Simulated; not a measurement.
# Structural relaxation of random alloy of the zinc-blende GaAs-AlAs line, x = 0.75 (64 atoms), part 2 of 3

Wanted: the relaxed structure of random alloy of the zinc-blende GaAs-AlAs line, x = 0.75 (64 atoms) and its electronic structure.

Kohn-Sham DFT, PBE, PAW (set soft_2), plane waves.

The cell: 8 Ga, 32 As and 24 Al. The host structure and its lattice constant were typed by rule, without a check against the phase diagram. Only the Γ point is sampled in the main run, in a cell whose shortest periodic width is 11 Å.

So far. Step 3 (Cell and atoms relaxed): The relaxation changed the energy by -5.01 meV/atom, and atoms moved by 0.031 Å r.m.s., 0.062 Å at most.

## 5. Single point at the relaxed geometry

The electronic structure is read at the final geometry, in a run of its own.

Input file input.yaml:

```yaml
crystal:
  lattice:
    - [11.47516, -0.00044, 0.00054]
    - [-0.00044, 11.47411, -0.00051]
    - [0.00054, -0.00051, 11.47471]
  atoms:
    - { symbol: Ga, position: [0.00017, 0.00029, 9.0e-05] }
    - { symbol: As, position: [0.12511, 0.12535, 0.12591] }
    - { symbol: Al, position: [0.99996, 0.25052, 0.25015] }
    - { symbol: As, position: [0.12514, 0.37517, 0.37511] }
    [... 54 atom lines left out ...]
    - { symbol: Al, position: [0.50047, 0.75028, 0.74984] }
    - { symbol: As, position: [0.62513, 0.8752, 0.87499] }
    - { symbol: Al, position: [0.75024, 0.50031, 0.74999] }
    - { symbol: As, position: [0.87508, 0.62522, 0.87498] }
    - { symbol: Al, position: [0.75005, 0.75007, 0.50016] }
    - { symbol: As, position: [0.87457, 0.87483, 0.62546] }
kpoints:
  mp_grid: { grid: [1, 1, 1] }
hamiltonian:
  xc: pbe
scf:
  occupations: { method: fermi_dirac, width: 0.025 }
output:
  forces: true
  stress: true
  populations: true
  dos:
    method: { smearing: { sigma: 0.08 } }
    de: 0.05
    projected: { site_lists: { Al: [Al], As: [As], Ga: [Ga] } }
  eigenvalues: true
  write_density: true
  write_potential: true
  volumetric_format: npy
```

Launch:

```sh
$ dft run input.yaml --threads 4 --pin off --max-ram 8192MiB --backend cpu --events-out ev --progress --plain --runs-dir out
```

Numbers of over 12 decimals in the logs are rounded to 6 here.

Log:

```text
[...]
Crystal: 64 atoms, lattice volume = 1510.843 Å³
Basis set: ecut = 420 eV, 29423 PW (Γ), exchange–correlation on 160×160×160 points (8 copies of the dense FFT grid, shifted against one another)
Bands: 394, of which v1, the nominal top of the filled ones, is band 328 counted from 1 (327 counted from 0)
Symmetry: 1 space group operations
[...]
k-points: 1
[...]
SCF iter   1: F=—  HF=-198585.094379 eV  |F-HF|=—  |Δ(HF+E_count)|=         —  Δρ=9.89e-4  dr2=1.14e-2  ethr=1.77e-3  ⟨swp⟩=6.0  Hψ=1467  notcnv=0  defer=12
[...]
SCF iter   8: F=-198585.084903 eV  HF=-198585.084903 eV  |F-HF|=2.30e-9  |Δ(HF+E_count)|=   1.37e-7  Δρ=6.45e-7  dr2=1.28e-8  ethr=1.52e-11  ⟨swp⟩=15.0  Hψ=3479  notcnv=0
SCF 1 converged in 8 iterations: F = -198585.084903 eV  dr2 = 1.28e-8
[...]
SCF converged after 8 iterations
Free energy (F): -198585.084903 eV
[...]
Internal energy: -198585.084903 eV  (E = F + TS)
E sigma→0 (E₀):  -198585.084903 eV
Fermi energy:    7.046128 eV
[...]
--- Forces (eV/Å), atoms counted from 1 ---
  atom   1  Ga    -0.00097040    -0.00000556    -0.00269096
  atom   2  As    -0.00261103    -0.00306368     0.00041803
  atom   3  Al    -0.00029527     0.00368449    -0.00069744
  atom   4  As    -0.00065406     0.00046317     0.00003356
  atom   5  Al     0.00343479     0.00212460    -0.00189403
  atom   6  As    -0.00155814    -0.00223537     0.00126535
  atom   7  Ga     0.00286335    -0.00088888    -0.00094758
  atom   8  As     0.00185507     0.00054491     0.00164046
  atom   9  Ga    -0.00182650     0.00054619    -0.00059185
  atom  10  As     0.00071322     0.00038369     0.00064198
  atom  11  Al     0.00025749    -0.00304960    -0.00030174
  atom  12  As    -0.00014246     0.00011143    -0.00092336
  atom  13  Ga    -0.00016331    -0.00134915    -0.00042485
  atom  14  As     0.00003867    -0.00003915    -0.00045374
[...]
atom  63  Al     0.00101068     0.00400623    -0.00136788
  atom  64  As     0.00028278     0.00198111     0.00025258
  max |Σ_I F_I| component: 1.59e-6 eV/Å
--- Stress (GPa, compression-positive) ---
        0.018589       0.004562      -0.004981
        0.004562       0.029160       0.005667
       -0.004981       0.005667       0.028254
  P = ⅓ Tr σ = 0.0253 GPa (0.253 kbar)
--- Band table (eV) ---
[...]
--- Löwdin populations: 64 sites ---
  site symbol       q [e]
     0     Ga     12.9077
     1     As     15.2018
     2     Al      2.5890
[...]
63     As     15.2829
  spilling = 0.002341 (of n_electrons = 656.000000)
```

The job ended after 2.5 min (4 threads of Intel Xeon at 2.50GHz (Skylake/Cascade Lake), shared host; peak memory 2 GiB; 2.8 min of CPU time).

Read from the output:

```
free energy                                      : -198585.0849 eV
free energy per atom                             : -3102.8920 eV/atom
SCF cycles                                       : 8
pressure                                         : 0.02533 GPa
r.m.s. force component                           : 0.00179 eV/Å
longest force                                    : 0.00691 eV/Å
Fermi energy                                     : 7.046 eV
gap (highest filled to lowest empty level) : 1.282 eV
spilling of the projection                       : 0.002341
```

Löwdin charges by element (they lack the spilled electrons, 0.024 e an atom on average):

```
element  coordination  atoms  mean charge (e)  spread   least    most
     Al           all     24            0.411  0.0011   0.409   0.413
     As           all     32           -0.283   0.065  -0.366  -0.201
     Ga           all      8            0.093   0.001  0.0917  0.0946
```

Charge against the make-up of the first shell:

```
Al neighbours of As  atoms  mean charge (e)
                  2     10           -0.201
                  3     12           -0.284
                  4     10           -0.366
```

States in the cell by windows of 1 eV, zero at the Fermi level; the larger projections on atomic orbitals stand beside the total:

```
from (eV)  to (eV)  total  As p  Al p  Al s  Ga p  As s  Ga d
      -18      -16    0.0   0.0   0.0   0.0   0.0   0.0   0.0
      -16      -15   74.3   0.2   0.0   0.0   0.0   0.4  73.7
      -15      -14    5.7   0.0   0.0   0.0   0.0   0.0   5.6
      -14      -13    0.0   0.0   0.0   0.0   0.0   0.0   0.0
      -13      -12    2.0   0.0   0.0   0.5   0.0   1.2   0.0
      -12      -11   42.4   1.0   6.7   4.0   2.1  26.4   0.2
      -11      -10   19.6   0.0   3.5   0.2   1.3  14.4   0.2
      -10       -7    0.0   0.0   0.0   0.0   0.0   0.0   0.0
       -7       -6   17.8   8.5   1.1   2.7   0.3   0.3   0.0
       -6       -5   32.2  16.5   1.9   9.8   0.7   1.9   0.0
       -5       -4    6.1   3.3   0.1   1.2   0.0   1.0   0.0
       -4       -3   54.0  32.3  12.7   2.7   4.3   1.2   0.1
       -3       -2   26.1  17.9   6.0   0.0   2.0   0.0   0.0
       -2       -1   49.9  37.3   8.6   0.0   3.5   0.0   0.1
       -1        0    6.0   5.3   0.3   0.0   0.2   0.0   0.0
        0        1   12.7   0.6   4.2   1.7   1.0   3.0   0.0
        1        2   21.3   3.7   5.9   4.6   1.8   1.6   0.0
        2        3   32.9   6.6   8.8   5.7   2.6   3.3   0.0
        3        4   32.6   7.3  13.6   0.7   4.2   0.4   0.0
```

The stored curve holds about 336 of the 656 electrons; the rest, give or take the few that broadening carries across the Fermi level, lie in deeper levels below its range.

The levels nearest the highest filled one (over half full), pooled over k-points and spins:

```
level less the highest filled one (eV)  occupation
                                -0.847           2
                                -0.844           2
                                -0.840           2
                               -0.0031           2
                               -0.0011           2
                                     0           2
                                  1.28           0
                                  1.49           0
                                  1.49           0
                                  1.49           0
                                  1.52           0
                                  1.62           0
```

Electrostatic potential energy in the ac plane at fractional y = 0.000, with atoms of Ga and Al within 0.2 Å of it. With pseudopotentials it is smooth inside the atoms' cores, unlike the true potential.

Ten even steps from '_' (-15 eV) to '@' (11 eV), each cell a mean:
```
____--##@@@@@@@@@@@@@@@@%%**::--==::--##@@@@@@@@@@@@@@@@%%**..__
::==##%%@@@@@@@@@@@@@@@@@@##++----==**%%@@@@@@@@@@@@@@@@@@%%++--
%%%%%%@@@@@@@@@@@@@@@@@@@@@@%%%%%%%%%%@@@@@@@@@@@@@@@@@@@@@@%%%%
@@@@@@@@@@%%%%****##%%@@@@@@@@@@@@@@@@@@@@%%##****##%%%%@@@@@@@@
@@@@@@@@@@##--____..++%%@@@@@@@@@@@@@@@@%%##--::::::++%%@@@@@@@@
@@@@@@@@%%++________::##@@@@@@@@@@@@@@@@%%++..==**--::##@@@@@@@@
@@@@@@@@%%**..______--##@@@@@@@@@@@@@@@@%%++::--==::--##@@@@@@@@
@@@@@@@@@@%%++--::==##%%@@@@@@@@@@@@@@@@@@%%++----==**%%@@@@@@@@
@@@@@@@@@@@@%%%%%%%%%%@@@@@@@@@@@@@@@@@@@@@@%%%%%%%%%%@@@@@@@@@@
**##%%@@@@@@@@@@@@@@@@@@@@%%##****##%%%%@@@@@@@@@@@@@@@@@@%%%%**
__..++%%@@@@@@@@@@@@@@@@%%##--::::::++%%@@@@@@@@@@@@@@@@%%##--__
____::##@@@@@@@@@@@@@@@@%%++..==**--::##@@@@@@@@@@@@@@@@%%++____
____--##@@@@@@@@@@@@@@@@%%**::--==::--##@@@@@@@@@@@@@@@@%%**..__
::==##%%@@@@@@@@@@@@@@@@@@##++----==**%%@@@@@@@@@@@@@@@@@@%%++--
%%%%%%@@@@@@@@@@@@@@@@@@@@@@%%%%%%%%%%@@@@@@@@@@@@@@@@@@@@@@%%%%
@@@@@@@@@@%%##****##%%%%@@@@@@@@@@@@@@@@@@%%##****##%%%%@@@@@@@@
@@@@@@@@%%##--::::::++%%@@@@@@@@@@@@@@@@%%##--::::::++%%@@@@@@@@
@@@@@@@@%%++..==**--::##@@@@@@@@@@@@@@@@%%++..==**--::##@@@@@@@@
@@@@@@@@%%**::--==::--##@@@@@@@@@@@@@@@@%%**::--==::--##@@@@@@@@
@@@@@@@@@@%%++----==**%%@@@@@@@@@@@@@@@@@@%%++----==**%%@@@@@@@@
@@@@@@@@@@@@%%%%%%%%%%@@@@@@@@@@@@@@@@@@@@@@%%%%%%%%%%@@@@@@@@@@
**##%%@@@@@@@@@@@@@@@@@@@@%%##****##%%%%@@@@@@@@@@@@@@@@@@%%%%**
__..++%%@@@@@@@@@@@@@@@@%%##--::::::++%%@@@@@@@@@@@@@@@@%%##--__
____::##@@@@@@@@@@@@@@@@%%++..==**--::##@@@@@@@@@@@@@@@@%%++____
```
Columns run along a (11.5 Å; values clipped at the 3rd and 97th percentile), rows up along c (11.5 Å). Atoms in or near the plane, at fractional coordinates: Ga at (0.00, 0.00), Al at (0.25, 0.25), Ga at (0.00, 0.50), Ga at (0.25, 0.75), Al at (0.50, 0.00), Al at (0.75, 0.25), Al at (0.50, 0.50), Al at (0.75, 0.75).

Valence density in the ac plane at fractional y = 0.000, with atoms of Ga and Al within 0.2 Å of it. It is the smooth field of the valence electrons, not physical close to the nuclei.

Ten steps, logarithmic in the rise over the least value, from '0' (0 e/Å³) to '9' (32 e/Å³), each cell a mean:
```
85210000000000000000000000000137
21100000000000000000000000000112
00000000000000000000000000000000
00000011110000000000000000000000
00000124431000000000000000000000
00000148962100000000000000000000
00000137852000000000000000000000
00000112211000000000000000000000
00000000000000000000000000000000
11000000000000000000000000000011
53100000000000000000000000000124
96210000000000000000000000000148
85210000000000000000000000000137
21100000000000000000000000000112
00000000000000000000000000000000
00000000000000000000000000000000
00000000000000000000000000000000
00000000000000000000000000000000
00000000000000000000000000000000
00000000000000000000000000000000
00000000000000000000000000000000
11000000000000000000000000000011
53100000000000000000000000000124
96210000000000000000000000000148
```
Columns run along a (11.5 Å), rows up along c (11.5 Å). Atoms in or near the plane, at fractional coordinates: Ga at (0.00, 0.00), Al at (0.25, 0.25), Ga at (0.00, 0.50), Ga at (0.25, 0.75), Al at (0.50, 0.00), Al at (0.75, 0.25), Al at (0.50, 0.50), Al at (0.75, 0.75).

Mean Löwdin charges: Al +0.41, As -0.28, Ga +0.09 e. Charges this small depend on the projection, at times even in sign. The charge on As changes by -0.082 e for each Al neighbour that takes the place of another kind, on average. The largest share in the top eV of filled states is As p (78 % of the projected weight), and in the lowest eV of empty states Al p (27 % of the projected weight).

Local excerpt of 8 atoms (numbers count through the whole input) about As10, whose charge lies farthest from its element's mean; x, y, z are measured from there.

```
atom      x      y      z  distance (Å)  bonds  Löwdin charge (e)
As10   0.00   0.00   0.00          0.00      4              -0.20
Al11  -1.44   1.42   1.43          2.48      4               0.41
Al15   1.43   1.43  -1.44          2.48      4               0.41
Ga13   1.43  -1.44   1.44          2.49      4               0.09
 Ga9  -1.44  -1.44  -1.43          2.49      4               0.09
As16   2.87   2.85   0.00          4.05      4              -0.28
 As4   0.00   2.86  -2.87          4.05      4              -0.37
As12  -0.01   2.86   2.87          4.05      4              -0.20
```

The column of bonds counts only the pairs As-Al within 2.88 Å, As-Ga within 2.88 Å; other neighbours, such as metal atoms beside each other in a compound, aren't counted, and periodic images can show an atom twice.

## 6. K-mesh 2×2×2

Large cells are often run on few k-points; this run checks whether the reference had enough.

input.yaml: that of step 5 with these lines changed.

```diff
@@ -8,3 +8,3 @@
 kpoints:
-  mp_grid: { grid: [1, 1, 1] }
+  mp_grid: { grid: [2, 2, 2] }
 hamiltonian:
@@ -22,4 +22 @@
   eigenvalues: true
-  write_density: true
-  write_potential: true
-  volumetric_format: npy
```

Log:

```text
[...]
Crystal: 64 atoms, lattice volume = 1510.843 Å³
Basis set: ecut = 420 eV, 29423 PW (Γ), exchange–correlation on 160×160×160 points (8 copies of the dense FFT grid, shifted against one another)
Bands: 394, of which v1, the nominal top of the filled ones, is band 328 counted from 1 (327 counted from 0)
Symmetry: 1 space group operations
[...]
k-points: 8
[...]
SCF iter   1: F=—  HF=-198589.463521 eV  |F-HF|=—  |Δ(HF+E_count)|=         —  Δρ=1.69e-3  dr2=8.39e-2  ethr=1.77e-3  ⟨swp⟩=6.0  Hψ=11659  notcnv=0  defer=41
[...]
SCF iter   7: F=—  HF=-198589.433642 eV  |F-HF|=—  |Δ(HF+E_count)|=   3.22e-6  Δρ=7.49e-6  dr2=6.36e-7  ethr=1.71e-9  ⟨swp⟩=2.0  Hψ=5297  notcnv=0  defer=355
SCF iter   8: F=-198589.433645 eV  HF=-198589.433645 eV  |F-HF|=2.12e-8  |Δ(HF+E_count)|=   2.38e-6  Δρ=1.13e-6  dr2=2.73e-8  ethr=1.52e-11  ⟨swp⟩=10.8  Hψ=15371  notcnv=0
SCF 1 converged in 8 iterations: F = -198589.433645 eV  dr2 = 2.73e-8
[...]
SCF converged after 8 iterations
Free energy (F): -198589.433645 eV
[...]
Internal energy: -198589.433645 eV  (E = F + TS)
E sigma→0 (E₀):  -198589.433645 eV
Fermi energy:    7.008711 eV
[...]
Σ components = -198589.433645   (vs F -198589.433645, Δ=0.00e0)
--- Forces (eV/Å), atoms counted from 1 ---
  atom   1  Ga     0.00347201     0.00099950    -0.00211636
  atom   2  As    -0.00424420    -0.00753196     0.00216767
  atom   3  Al     0.00136328     0.00008116    -0.00141291
  atom   4  As    -0.00575592     0.00569339    -0.00075702
[...]
atom  64  As     0.00251427     0.00415267     0.00364584
  max |Σ_I F_I| component: 1.46e-6 eV/Å
--- Stress (GPa, compression-positive) ---
       -0.170856       0.005389      -0.004378
        0.005389      -0.161204       0.005990
       -0.004378       0.005990      -0.162144
  P = ⅓ Tr σ = -0.1647 GPa (-1.647 kbar)
--- Band table (eV; the first three rows and the last of 8) ---
[...]
--- Löwdin populations: 64 sites ---
  site symbol       q [e]
     0     Ga     12.9249
     1     As     15.1794
     2     Al      2.6139
[...]
63     As     15.2599
  spilling = 0.002358 (of n_electrons = 656.000000)
```

The job ended after 16 min (4 threads; peak memory 6.4 GiB; 24 min of CPU time).

The program notes that it cut back its work space to fit the memory limit.

Geometry and reference: those of the single point at the relaxed geometry.

Forces differ from those of the single point at the relaxed geometry by 2.7 meV/Å r.m.s.; the energy by -68 meV/atom, the pressure by -0.19 GPa and the gap by +0.012 eV. It took 16 min and 8 cycles; the reference's time can't be set against it, since the two runs asked for unlike analyses.

[end of part 2 of 3]

[Logs are printed without paths, hosts, clocks, repeated set-up lines and the standing remarks that a program may print on its own settings, such as how far it seeks lower states.]

[Hosts, paths, dates, database ids (printed as entryN), source tags and the programs' standing remarks are cut or masked in the printed files.]
